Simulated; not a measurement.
Records of electronic-structure calculations.

**HfB4W: relaxing a made-up structure**

It takes space group P6/mmm (No. 191, hexagonal). The conventional cell has a = 3.093 Å, b = 3.093 Å, c = 6.622 Å, α = 90.00°, β = 90.00°, γ = 120.00°. Nearest to W lie 12 B at 2.40 Å. Nearest to Hf lie 12 B at 2.47 Å. Nearest to B lie 3 B at 1.79 Å and 3 W at 2.40 Å and 3 Hf at 2.47 Å. Farther neighbours are not listed.

```
W Hf B
1.0
     3.09265    0.00000    0.00000
    -1.54633    2.67832    0.00000
     0.00000    0.00000    6.62231
W Hf B
1 1 4
Direct
  0.00000 0.00000 0.50000
  0.00000 0.00000 0.00000
  0.66667 0.33333 0.25678
  0.66667 0.33333 0.74322
  0.33333 0.66667 0.25678
  0.33333 0.66667 0.74322
```

- method: DFT, PBEsol, plane-wave PAW, files of the set soft_1, scalar-relativistic, no spin, cell and ions relaxed at zero pressure; PAW set soft_1 (and 1 further level or step)
- program: unnamed code
- settings of one run: cutoff 420 eV, 10×10×4 k-mesh, Fermi-Dirac occupations, smearing width 0.05 eV, PAW set soft 1
- cost: 2 runs, 5.1 s in all on 4 threads of AMD EPYC 9B45 (Zen 5), shared host (the runs of this entry)
- notes: Bands cross the Fermi level, so it is a metal or semimetal at this level. Spin-orbit coupling is left out, which can matter for elements this heavy. The runs have no spin, and magnetism wasn’t tested.
- space group, relaxed: P6/mmm
- conventional cell: a = 3.093, b = 3.093, c = 6.622 Å; α = 90.0°, β = 90.0°, γ = 120.0°
- volume per atom: 9.14 Å³ (guess 10.05)

HfB4W relaxes to P6/mmm with a = 3.093, b = 3.093 and c = 6.622 Å. The guessed volume was 10 % too large.

[Logs are printed without paths, hosts, clocks, repeated set-up lines and the standing remarks that a program may print on its own settings, such as how far it seeks lower states.]

[Hosts, paths, dates, database ids (printed as entryN), source tags and the programs' standing remarks are cut or masked in the printed files.]
